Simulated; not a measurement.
Records of electronic-structure calculations.

```json
{"subject": "MoSi2As4 monolayer in a perpendicular field", "lattice_ang": [[3.5593, -0.0, 0.0], [-1.7797, 3.0825, 0.0], [0.0, 0.0, 27.9455]], "atoms": [["As", 0.0, 1.0, 0.3221], ["Si", 0.3333, 0.6667, 0.3625], ["As", 0.3333, 0.6667, 0.4463], ["Mo", 0.0, 1.0, 0.5], ["As", 0.3333, 0.6667, 0.5537], ["Si", 0.3333, 0.6667, 0.6375], ["As", 0.0, 1.0, 0.6779]], "method": "plane-wave DFT, PBE-D3(BJ), built-in PAW (set soft_1); PAW set soft_1 (and 1 further level or step)", "program": "unnamed code", "settings_of_one_run": "cutoff 420 eV, 18×18×1 k-mesh, smearing width 0.02585 eV, 1 layers, stack MoSi2As4 monolayer, PAW set soft 1", "cost": "4 runs, 3.2 min in all on 4 threads of Arm Neoverse V2, shared host (the runs of this entry)", "notes": "The program’s warnings: xc potential rough in thin density. Semilocal functionals give gaps that are too small, and excitons are not included. Spin-orbit coupling is left out, which matters for the bands of elements this heavy. The outer anions sit over the metal atoms, one of several polytypes of such layers and not the lowest for every compound.", "results": {"gap_without_field": "0.843 eV", "ionisation_energy_upper_face": "4.96 eV", "electron_affinity_upper_face": "4.11 eV", "equivalent_conductor_thickness_atoms_held": "12.0 Å"}}
```

[Logs are printed without paths, hosts, clocks, repeated set-up lines and the standing remarks that a program may print on its own settings, such as how far it seeks lower states.]

[Hosts, paths, dates, database ids (printed as entryN), source tags and the programs' standing remarks are cut or masked in the printed files.]

[Maps of the electrostatic potential energy from the program leave out the sawtooth potential of an applied field or a dipole correction, so their vacuum need not be flat; planar profiles and work functions include it.]
